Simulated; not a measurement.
**V2COS MXene monolayer in a perpendicular field**

Aim: how the V2COS MXene monolayer screens a field along its normal, and what the field does to its bands. A positive field points along +c.

Program: an electronic-structure code. Level of theory: plane-wave DFT, PBE-D3(BJ), built-in PAW. Results are calculated unless marked as measured.

## (1) The starting structure

The cell holds 5 atoms: 1 S, 2 V, 1 C and 1 O. Its edges and angles: a = 3.012 Å, b = 3.012 Å, c = 41.231 Å, α = 90.0°, β = 90.0°, γ = 120.0°. Vacuum lies along c.

## (2) Relaxation

The starting cell is a guess, so the in-plane lattice and the atoms are relaxed first, with the slab cut off from its images along the normal.

input.yaml

```yaml
crystal:
  lattice:
    - [3.012152, 0.0, 0.0]
    - [-1.506076, 2.6086001521, 0.0]
    - [0.0, 0.0, 41.2306167711]
  atoms:
    - { symbol: S, position: [0.3333333333, 0.6666666667, 0.4377814695] }
    - { symbol: V, position: [0.6666666667, 0.3333333333, 0.4788412314], spin: 2.0 }
    - { symbol: C, position: [0.0, 0.0, 0.5076672597] }
    - { symbol: V, position: [0.3333333333, 0.6666666667, 0.5364932881], spin: 2.0 }
    - { symbol: O, position: [0.6666666667, 0.3333333333, 0.5622185305] }
  periodic: [true, true, false]
magnetization:
  spin_polarized: true
kpoints:
  mp_grid: { grid: [12, 12, 1] }
hamiltonian:
  xc: pbe
  dispersion: d3bj
scf:
  occupations: { method: fermi_dirac, width: 0.05 }
  convergence: { dr2_threshold: 1.0e-09 }
relax:
  f_tol: 0.004
  max_steps: 90
  cell: {}
output:
  write_potential: true
  write_density: true
  volumetric_format: npy
```

On the command line:

```console
dft run input.yaml --threads 2 --pin off --max-ram 3072MiB --backend cpu --events-out ev --progress --plain --runs-dir out
```

Numbers of over 12 decimals in the logs are rounded to 6 here.

The program printed:

```text
Warning: relax.cell: scf.convergence.dr2_threshold = 1e-9 eV is looser than the 2.18402065338e-10 eV advised for a relaxation that steers and ends on the stress (1e-10 eV for each atom of the cell: 5, times the square of relax.cell.stress_2d_tol = 0.05 N/m over 15.1 Å (the atoms' height at the walk's start and 5 Å past either face), 3.305e-2 GPa, over a crystal's default 0.05). What an SCF threshold leaves in a stress goes as its square root, and in the free energy as the threshold itself, and one threshold admits the most on a small cell: [figures from the program's tests cut] Set scf.convergence.dr2_threshold to 2.18402065338e-10 eV or tighter. [rest of the remark cut]
Engine: dft, x86_64-unknown-linux-gnu
Pseudopotentials: kind: paw
Pseudopotential: S, paw, valence charge 6, recommended cutoff 420 eV (normal), S.paw
Pseudopotential: V, paw, valence charge 13, recommended cutoff 420 eV (normal), V.paw
Pseudopotential: C, paw, valence charge 4, recommended cutoff 420 eV (normal), C.paw
Pseudopotential: O, paw, valence charge 6, recommended cutoff 420 eV (normal), O.paw
Functional definition: PBE
  parameter kappa = 0.804
  parameter beta = 0.066725
  exchange = pbe_x(kappa = kappa, mu = beta*pi^2/3)
  correlation = pbe_c(beta = beta)
Crystal: 5 atoms, lattice volume = 323.970 Å³
Basis set: ecut = 420 eV, 6113 PW (Γ), exchange–correlation on 48×48×576 points (8 copies of the dense FFT grid, shifted against one another)
Bands: 28, of which v1, the nominal top of the filled ones, is band 21 counted from 1 (20 counted from 0)
Symmetry: 6 space group operations
Space group: P3m1 (ITA 156), of the structure as read, at distance tolerance 6.9e-5 Å
Magnetic group: BNS 156.49 (UNI 1279), of the structure as read, at distance tolerance 6.9e-5 Å
k-points: 19 of 144 (time reversal used)
Non-local potential: S, projectors of the file, l = 0: 2, l = 1: 2, l = 2: 2
Non-local potential: V, projectors of the file, l = 0: 3, l = 1: 2, l = 2: 3, l = 3: 1
Non-local potential: C, projectors of the file, l = 0: 2, l = 1: 2, l = 2: 1
Non-local potential: O, projectors of the file, l = 0: 2, l = 1: 2, l = 2: 1
PAW form: soft (Blöchl's): semilocal exchange-correlation on the pseudo side does not see the compensation charge
PAW one-centre angular grid: S, 110 points (default); XC on 64 Gauss nodes
PAW one-centre angular grid: V, 590 points (default); XC on 64 Gauss nodes
PAW one-centre angular grid: C, 110 points (default); XC on 64 Gauss nodes
PAW one-centre angular grid: O, 110 points (default); XC on 64 Gauss nodes
Initial density: superposition of atomic densities (neutral atoms: chi_scale 0, normalization atom)
Starting moments: Σ|m| = 4 μB on 2 of 5 sites
Initial wavefunctions: pseudopotential atomic-orbital guess
Functional: x = pbe(κ = 0.804, μ = 0.219515), c = pbe(β = 0.066725)
SCF iter   1: F=—  HF=-7553.949670 eV  |F-HF|=—  |Δ(HF+E_count)|=         —  Δρ=4.87e-2 (↑4.87e-2 ↓3.11e-2)  dr2=2.97e1  dr2_m=1.23e0  M=1.909 μB ∫|m|=2.430 μB  β_m=0.30  ethr=3.10e-3  ⟨swp⟩=16.6  Hψ=8586  notcnv=0
Mixer restart at iter 1: flushing history
preconditioner: auto → LDOS  [metal: Δε(μ)=0.021 eV  Ē_g=9.061 eV  σ=0.050 eV  W_gap=0.11  n_scr=24 (ndim 8)  ℏωp=10.5 eV  f_vac=0.786  D(μ)=3.70/eV (n_scr^D=18)]
spin=Collinear: LDOS preconditioning applied to the charge; magnetization (m = ρ↑ − ρ↓) channel mixes plain (no charge-response kernel on spin).
SCF iter   2: F=—  HF=-7550.249912 eV  |F-HF|=—  |Δ(HF+E_count)|=    3.70e0  Δρ=3.09e-2 (↑3.09e-2 ↓1.86e-2)  dr2=9.78e0  dr2_m=6.89e-1  M=1.664 μB ∫|m|=2.360 μB  β_m=0.51  ethr=3.10e-3  ⟨swp⟩=3.7  Hψ=2547  notcnv=0  defer=27
SCF iter   3: F=—  HF=-7548.902315 eV  |F-HF|=—  |Δ(HF+E_count)|=    1.35e0  Δρ=7.62e-3 (↑7.12e-3 ↓7.62e-3)  dr2=8.77e-2  dr2_m=1.26e-1  M=1.222 μB ∫|m|=1.968 μB  β_m=0.70  ethr=3.10e-3  ⟨swp⟩=4.0  Hψ=3002  notcnv=0  defer=26
SCF iter   4: F=—  HF=-7549.542217 eV  |F-HF|=—  |Δ(HF+E_count)|=         —  Δρ=1.69e-2 (↑1.69e-2 ↓1.32e-2)  dr2=8.79e-2  dr2_m=6.67e-1  M=0.179 μB ∫|m|=0.507 μB  β_m=1.00  ethr=2.09e-4  ⟨swp⟩=3.5  Hψ=2919  notcnv=0  defer=23  κ⁻¹=2.4e-3(r=2)
SCF iter   5: F=—  HF=-7549.340363 eV  |F-HF|=—  |Δ(HF+E_count)|=   2.02e-1  Δρ=2.66e-3 (↑2.66e-3 ↓1.24e-3)  dr2=3.78e-2  dr2_m=7.84e-3  M=0.115 μB ∫|m|=0.228 μB  β_m=0.70  ethr=1.19e-4  ⟨swp⟩=3.5  Hψ=2681  notcnv=0  defer=22
SCF iter   6: F=—  HF=-7549.348880 eV  |F-HF|=—  |Δ(HF+E_count)|=   8.52e-3  Δρ=1.17e-3 (↑1.17e-3 ↓9.31e-4)  dr2=3.58e-3  dr2_m=2.94e-3  M=0.083 μB ∫|m|=0.163 μB  β_m=0.79  ethr=9.00e-5  ⟨swp⟩=4.4  Hψ=2488  notcnv=0  defer=7
SCF iter   7: F=—  HF=-7549.350553 eV  |F-HF|=—  |Δ(HF+E_count)|=   1.67e-3  Δρ=6.98e-4 (↑6.62e-4 ↓6.98e-4)  dr2=1.05e-3  dr2_m=1.27e-3  M=0.062 μB ∫|m|=0.124 μB  β_m=0.90  ethr=8.53e-6  ⟨swp⟩=3.4  Hψ=2282  notcnv=0  defer=7
SCF iter   8: F=—  HF=-7549.350807 eV  |F-HF|=—  |Δ(HF+E_count)|=   2.54e-4  Δρ=4.78e-4 (↑4.78e-4 ↓3.58e-4)  dr2=6.28e-4  dr2_m=4.37e-4  M=0.038 μB ∫|m|=0.083 μB  β_m=0.95  ethr=2.49e-6  ⟨swp⟩=3.8  Hψ=2551  notcnv=0  defer=2
SCF iter   9: F=—  HF=-7549.350882 eV  |F-HF|=—  |Δ(HF+E_count)|=   7.55e-5  Δρ=2.46e-4 (↑1.77e-4 ↓2.46e-4)  dr2=1.33e-4  dr2_m=1.10e-4  M=0.014 μB ∫|m|=0.038 μB  β_m=0.97  ethr=1.50e-6  ⟨swp⟩=3.4  Hψ=2328  notcnv=0  defer=2
SCF iter  10: F=—  HF=-7549.350875 eV  |F-HF|=—  |Δ(HF+E_count)|=   7.08e-6  Δρ=1.53e-4 (↑1.53e-4 ↓1.28e-4)  dr2=9.97e-5  dr2_m=3.66e-5  M=0.009 μB ∫|m|=0.023 μB  β_m=0.99  ethr=3.16e-7  ⟨swp⟩=3.1  Hψ=2276  notcnv=0  defer=2
SCF iter  11: F=—  HF=-7549.350867 eV  |F-HF|=—  |Δ(HF+E_count)|=   8.20e-6  Δρ=4.07e-5 (↑4.07e-5 ↓3.74e-5)  dr2=9.31e-6  dr2_m=1.93e-6  M=0.003 μB ∫|m|=0.006 μB  β_m=0.91  ethr=2.37e-7  ⟨swp⟩=2.7  Hψ=2125  notcnv=0  defer=2
SCF iter  12: F=—  HF=-7549.350866 eV  |F-HF|=—  |Δ(HF+E_count)|=   4.86e-7  Δρ=9.83e-6 (↑9.83e-6 ↓9.38e-6)  dr2=9.85e-7  dr2_m=8.53e-8  M=0.000 μB ∫|m|=0.001 μB  β_m=0.86  ethr=2.22e-8  ⟨swp⟩=3.6  Hψ=2657  notcnv=0  defer=2
SCF iter  13: F=—  HF=-7549.350867 eV  |F-HF|=—  |Δ(HF+E_count)|=   1.96e-7  Δρ=3.70e-6 (↑3.08e-6 ↓3.70e-6)  dr2=8.03e-8  dr2_m=1.62e-8  M=0.000 μB ∫|m|=0.000 μB  β_m=0.80  ethr=2.35e-9  ⟨swp⟩=3.5  Hψ=2406  notcnv=0  defer=2
SCF iter  14: F=—  HF=-7549.350867 eV  |F-HF|=—  |Δ(HF+E_count)|=   7.44e-8  Δρ=1.38e-6 (↑1.38e-6 ↓1.06e-6)  dr2=3.89e-9  dr2_m=3.84e-9  M=-0.000 μB ∫|m|=0.000 μB  β_m=0.90  ethr=1.91e-10  ⟨swp⟩=3.0  Hψ=2203  notcnv=0  defer=2
[...]
relax step   7: F+E_penalty+E_count = -7549.69000633 eV  Δ(F+E_penalty+E_count) = +4.552e-3 eV  max|allowed force component| = 1.668e-3 eV/Å  Δτ_max = 0.0000 Å  P = -0.109 N/m  Ω = 309.691 Å³  fix = [c, alpha, beta]  reactions: c -0.000 N/m  stress off target by 1.09e-1 N/m on what of the cell is left free  SCF on the basis re-selected at this cell (its energy is not comparable with the rows above)  (7 SCF iters)
[...]
relax step   8: F+E_penalty+E_count = -7549.69010534 eV  Δ(F+E_penalty+E_count) = -9.901e-5 eV  max|allowed force component| = 3.785e-4 eV/Å  Δτ_max = 0.0005 Å  P = -0.000 N/m  Ω = 309.493 Å³  energy of the carried Pulay correction = +8.262e-5 eV  fix = [c, alpha, beta]  reactions: c -0.000 N/m  (8 SCF iters, accepted)
iter 1 solved again at ethr=1.02e-7 eV; its pass at ethr=3.10e-3 eV (dr2=4.27e-5 eV) is discarded
SCF iter   1: F=—  HF=-7549.689912 eV  |F-HF|=—  |Δ(HF+E_count)|=         —  Δρ=8.15e-7 (↑8.11e-7 ↓8.15e-7)  dr2=4.51e-9  dr2_m=3.28e-11  M=0.000 μB ∫|m|=0.000 μB  β_m=0.65  ethr=1.02e-7  ⟨swp⟩=6.8  Hψ=13996  notcnv=0
eigensolver tolerance schedule: the retry pair's looser diagonalisation over-reported the residual by 9481.13 of it (diagonalisation noise at 0.45 of the residual, at the tolerance the schedule requests for it); recorded, not acted on — ethr = c·dr2/N_el stays at c = 1.0e-1
preconditioner: auto → LDOS  [metal: Δε(μ)=0.097 eV  Ē_g=7.925 eV  σ=0.050 eV  W_gap=0.44  n_scr=22 (ndim 8)  ℏωp=10.8 eV  f_vac=0.799  D(μ)=2.16/eV (n_scr^D=14)]
spin=Collinear: LDOS preconditioning applied to the charge; magnetization (m = ρ↑ − ρ↓) channel mixes plain (no charge-response kernel on spin).
SCF iter   2: F=—  HF=-7549.690030 eV  |F-HF|=—  |Δ(HF+E_count)|=   1.18e-4  Δρ=5.68e-7 (↑5.68e-7 ↓5.55e-7)  dr2=4.47e-9  dr2_m=1.65e-11  M=0.000 μB ∫|m|=0.000 μB  β_m=0.37  ethr=1.07e-11  ⟨swp⟩=6.5  Hψ=4507  notcnv=0
SCF iter   3: F=—  HF=-7549.690030 eV  |F-HF|=—  |Δ(HF+E_count)|=  2.36e-10  Δρ=4.08e-7 (↑4.08e-7 ↓3.95e-7)  dr2=1.22e-9  dr2_m=1.67e-11  M=0.000 μB ∫|m|=0.000 μB  β_m=0.68  ethr=1.06e-11  ⟨swp⟩=2.4  Hψ=1504  notcnv=0
SCF iter   4: F=—  HF=-7549.690030 eV  |F-HF|=—  |Δ(HF+E_count)|=  4.83e-10  Δρ=3.55e-7 (↑3.39e-7 ↓3.55e-7)  dr2=3.05e-9  dr2_m=1.18e-12  M=0.000 μB ∫|m|=0.000 μB  β_m=0.57  ethr=2.91e-12  ⟨swp⟩=3.0  Hψ=2284  notcnv=0
SCF iter   5: F=—  HF=-7549.690030 eV  |F-HF|=—  |Δ(HF+E_count)|=  4.51e-10  Δρ=2.19e-7 (↑2.02e-7 ↓2.19e-7)  dr2=1.13e-9  dr2_m=8.89e-13  M=0.000 μB ∫|m|=0.000 μB  β_m=0.79  ethr=2.91e-12  ⟨swp⟩=3.1  Hψ=1746  notcnv=0
SCF iter   6: F=-7549.690030 eV  HF=-7549.690030 eV  |F-HF|=1.72e-10  |Δ(HF+E_count)|=  7.46e-11  Δρ=7.08e-8 (↑5.76e-8 ↓7.08e-8)  dr2=1.65e-10  dr2_m=4.31e-13  M=0.000 μB ∫|m|=0.000 μB  ethr=2.38e-12  ⟨swp⟩=13.1  Hψ=7481  notcnv=0
the starting moments were not kept: the SCF closed with an absolute magnetisation of 4.0e-6 μB, where they sum to 4 μB in size (2 sites). That is at most 0.1 of that sum. Measured as dr2_m measures the in/out step, that magnetisation stands 6.4e-12 eV from none, at or under the dr2_threshold of 1.0e-9 eV: it is no larger than a step whose dr2_m would equal this threshold.
SCF 9 converged in 6 iterations: F = -7549.690030 eV  dr2 = 1.65e-10
relax step   9: F+E_penalty+E_count = -7549.69002973 eV  Δ(F+E_penalty+E_count) = +7.561e-5 eV  max|allowed force component| = 3.779e-4 eV/Å  Δτ_max = 0.0000 Å  P = -0.002 N/m  Ω = 309.493 Å³  fix = [c, alpha, beta]  reactions: c -0.000 N/m  stress off target by 1.77e-3 N/m on what of the cell is left free  SCF on the basis re-selected at this cell (its energy is not comparable with the rows above)  (6 SCF iters)
basis re-selected at this cell: Δ(F+E_penalty+E_count) = +7.561e-5 eV, ΔP = -0.001 N/m vs the last step (what re-selecting the basis moved, of the pressure what is left beyond the Pulay correction that the steps carried, after the strain that the cell walked since its last selection, with what the two solves' SCF thresholds leave and, on support functions, any second-order correction that the steps lacked; it is no m [...]
WARN: The output density's exchange-correlation potential varies sharply where the density is thin. Do not read a vacuum level from v_tot or v_xc, or from such a field of the output density. On a cell that repeats whose density bears no net charge and no dipole along the vacuum's axis use v_es (v_loc + v_h of the components); under efield.dipole_correction with no amplitude use v_es + v_field, which holds any externa [...]
SCF converged after 6 iterations
Magnetization: 0.0000 μB (21.0000 up, 21.0000 down)
Absolute magnetization: 0.0000 μB (∫|ρ↑−ρ↓|, with the PAW one-centre terms)
Spin contamination: 0.0000 ħ² per cell (⟨S²⟩ above its minimum at these occupations)
Per-site moments (μB) at R_I (Å): [(1.7032788625549446e-7, 0.968123), (-6.855112261319541e-7, 0.833526), (-1.4577960971614352e-7, 0.833526), (1.9949594384302343e-6, 0.811863), (-4.952737036494943e-8, 0.811863)]
Free energy (F): -7549.690030 eV
Harris-Foulkes:  -7549.690030 eV  (|F-HF|=1.72e-10)
Internal energy: -7549.672508 eV  (E = F + TS)
E sigma→0 (E₀):  -7549.681269 eV
Entropy (-TS):   -0.017522 eV (-3.504 meV/atom)
Fermi energy:    -5.872947 eV
--- Per-component energies (eV) ---
  E_band       = -1136.770986
  E_kinetic    = 1047.109227
  E_local      = -181285.552214  (includes V_loc(G=0)·N_el)
  E_nonlocal   = 6.056356
  E_hartree    = 90054.069515
  E_xc         = -482.647678
  E_vxc        = -575.724920  (∫ρ·V_xc dr)
  E_paw        = -3079.123019  (= ΣΔE_a)
  E_vpaw       = -436.802035  (= ΣTr[D̂ρ^β])
  E_aug_tail   = 0.002999  (compensation charges beyond the density's cutoff)
  E_ewald      = 86191.932429
  E_disp       = -1.520123  (pairwise vdW)
  E_smearing   = -0.017522  (= −TS)
  E_closure    = -0.000000  (closes the sum)
  Σ components = -7549.690030   (vs F -7549.690030, Δ=0.00e0)
--- Forces (eV/Å), atoms counted from 1 ---
  atom   1  S      0.00000000     0.00000000    -0.00037535
  atom   2  V      0.00000000     0.00000000    -0.00028176
  atom   3  C     -0.00000000    -0.00000000     0.00017944
  atom   4  V      0.00000000    -0.00000000     0.00037902
  atom   5  O      0.00000000     0.00000000     0.00010429
  max |Σ_I F_I| component: 5.64e-6 eV/Å
--- 2D stress c σ (N/m, compression-positive) ---
       -0.001765       0.000000      -0.000000
        0.000000      -0.001765       0.000000
       -0.000000       0.000000      -0.000000
  P = ½ c Tr σ = -0.0018 N/m
--- Band table (eV; the first three rows and the last of 38) ---
  k-point 0 ↑: bands = [... 17 lower, -8.1428, -6.6166, -6.6166, -5.7553, -5.4482, -5.4482, -5.2677, -5.2677, ... 3 higher]
  k-point 1 ↑: bands = [... 17 lower, -7.9478, -6.9829, -6.8050, -6.1478, -5.5197, -5.3067, -5.0667, -4.9827, ... 3 higher]
  k-point 2 ↑: bands = [... 17 lower, -8.2532, -7.6669, -7.0468, -6.5748, -5.6177, -5.2234, -4.8834, -4.5049, ... 3 higher]
  k-point 18 ↓: bands = [... 17 lower, -9.7907, -9.2794, -9.1808, -5.6602, -5.4892, -4.8871, -4.5817, -4.3753, ... 3 higher]
  the weakly bound empty levels are not read free of the cell's end (no_gap_told)
--- Relaxed structure (7 steps of the walk, 7 accepted, 2 SCFs on fresh bases) ---
  F+E_penalty+E_count = -7549.69002973 eV   max|allowed force component| = 3.779e-4 eV/Å   (the final SCF, on the basis selected at the relaxed cell)
  cell:  # Å, volume = 309.4925 Å³
    - [2.944082, 0, 0]
    - [-1.472041, 2.549649, 0]
    - [0, 0, 41.2306167711]
  atoms:
    - { symbol: S, position: [0.333333, 0.666667, 0.440976] }
    - { symbol: V, position: [0.666667, 0.333333, 0.480227] }
    - { symbol: C, position: [-9.511727642413414e-19, 0, 0.506728] }
    - { symbol: V, position: [0.333333, 0.666667, 0.535503] }
    - { symbol: O, position: [0.666667, 0.333333, 0.559567] }
```

Elapsed: 1.8 min, on 2 threads of Intel Xeon Platinum 8559C (Emerald Rapids), shared host; peak memory 0.81 GiB; 3.6 min of CPU time.

The steps of the relaxation:

```
step  energy less that of the first step (eV)  largest force component (eV/Å)  volume (Å³)
   1                                   0.0000                          1.4310       323.97
   2                                  -0.2962                          0.6369       318.99
   3                                  -0.3425                          0.1646       308.92
   4                                  -0.3436                          0.0604       309.54
   5                                  -0.3437                          0.0122       309.66
   6                                  -0.3437                          0.0013       309.69
  7*                                  -0.3391                          0.0017       309.69
   8                                  -0.3392                          0.0004       309.49
  9*                                  -0.3392                          0.0004       309.49
```

Relaxation steps marked * repeat the geometry before them on a plane-wave basis chosen anew for their cell, so energy and pressure can jump there.

Forces are held to the 6 operations that the run works with; a distortion that breaks them can't arise in this run.

```
cell as run  before  after  change
      a (Å)   3.012  2.944  -2.3 %
      b (Å)   3.012  2.944  -2.3 %
```

The atoms that moved most (Å, along periodic axes as changes of fractional coordinates times the final cell, across vacuum about the mean position):

```
atom     dx     dy      dz  length
  S1  0.000  0.000   0.132   0.132
  O5  0.000  0.000  -0.109   0.109
  V2  0.000  0.000   0.057   0.057
  V4  0.000  0.000  -0.041   0.041
  C3  0.000  0.000  -0.039   0.039
```

Final coordinates:

```xyz
5
Lattice="2.9441 0.0000 0.0000 -1.4720 2.5496 0.0000 0.0000 0.0000 41.2306" Properties=species:S:1:pos:R:3
S     0.0000    1.6998   18.1817
V     1.4720    0.8499   19.8001
C     0.0000    0.0000   20.8927
V     0.0000    1.6998   22.0791
O     1.4720    0.8499   23.0713
```

Numbers from this step:

* energy at zero smearing: -7549.6813 eV

The lattice constant a goes from 3.012 to 2.944 Å.

(Part 1 of 2 ends here.)

[Logs are printed without paths, hosts, clocks, repeated set-up lines and the standing remarks that a program may print on its own settings, such as how far it seeks lower states.]

[Hosts, paths, dates, database ids (printed as entryN), source tags and the programs' standing remarks are cut or masked in the printed files.]

[Maps of the electrostatic potential energy from the program leave out the sawtooth potential of an applied field or a dipole correction, so their vacuum need not be flat; planar profiles and work functions include it.]
